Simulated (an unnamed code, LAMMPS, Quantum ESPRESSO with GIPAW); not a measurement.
# Si3La2Al4CaO16: 27Al MQMAS, from peak positions to sites

The model is a lanthanum aluminosilicate glass of 26 atoms, Si3La2Al4CaO16, relaxed by DFT; shifts by GIPAW (PBE, against aqueous Al3+), field gradients by PAW. The triple-quantum MAS spectrum is simulated at 18.8 T (208.7 MHz, spin 5/2), sheared, with both axes in ppm so that δ_F1 = δ_iso − (10/17) δ_QIS and the centre of gravity δ_F2 = δ_iso + δ_QIS.

```
ridge  atoms  δ_F1 (ppm)  δ_F2 (ppm)
    1      1       86.49       54.89
    2      1       85.61       39.30
    3      1       82.67       64.89
    4      1       79.42       64.98
```

**Question.** Find δ_iso and P_Q for each ridge.

δ_iso = (17 δ_F1 + 10 δ_F2) / 27 and δ_QIS = (17/27)(δ_F2 − δ_F1) = −6000 (P_Q/ν0)² ppm, with P_Q = |C_Q| (1 + η²/3)^½.

```csv
ridge,δ_iso (ppm),P_Q (MHz),surroundings in the model,mean bond (Å),bridge angle (°)
1,74.8,12.02,Al[4],1.774,131
2,68.5,14.55,Al[4],1.795,124
3,76.1,9.01,Al[4],1.766,127
4,74.1,8.13,Al[4],1.776,126
```

The last columns come from the model and can't be read from the spectrum alone. Sites with P_Q over about 8 MHz are hard to excite and would be weak in a measured spectrum. A cell this small, quenched at 100 K/ps, samples local units but gives no reliable shares of them. Strain and the lack of motion tend to raise the couplings of tetrahedral and modifier sites above measured ones. The swapped cations sit on sites inherited from the quenched model, so the network has not adjusted to them beyond a local relaxation. Non-bridging oxygen on aluminium is rare in real glasses unless modifiers are in large excess, and a fast quench makes more of it. In tests on four oxide crystals this set-up gave field gradients 4 to 9 % above those of a second PAW code at oxygen, and 6 % below at Al in corundum. Spin-orbit coupling is missing, which matters for the heavy atoms and their light neighbours. The k mesh (2×2×2, shifted) is coarse and was not converged for this cell. The reference line of 27Al has a scatter of 4.0 ppm.

Wall times in the study that this comes from, which may hold more runs than are used here (PBE, CaLa2Al4Si3O16, 26 atoms, k-mesh 2×2×2), on shared hosts:

| program | run | cutoff | hardware | wall time |
| --- | --- | --- | --- | --- |
| unnamed code | SCF and fields at the nuclei | 420 eV | 4 threads of Arm Neoverse V2 | 9.4 s |

Each time is that of one step. Some steps read the files of earlier runs, which need not all be listed here.

[Logs are printed without paths, hosts, clocks, repeated set-up lines and the standing remarks that a program may print on its own settings, such as how far it seeks lower states.]

[Hosts, paths, dates, database ids (printed as entryN), source tags and the programs' standing remarks are cut or masked in the printed files.]

[Where a shifted k mesh is named, it is that of the shielding runs; field gradients and relaxations by the unnamed code can have run on the unshifted mesh.]

[This study's Quantum ESPRESSO runs used a patched development version (8.0dev).]
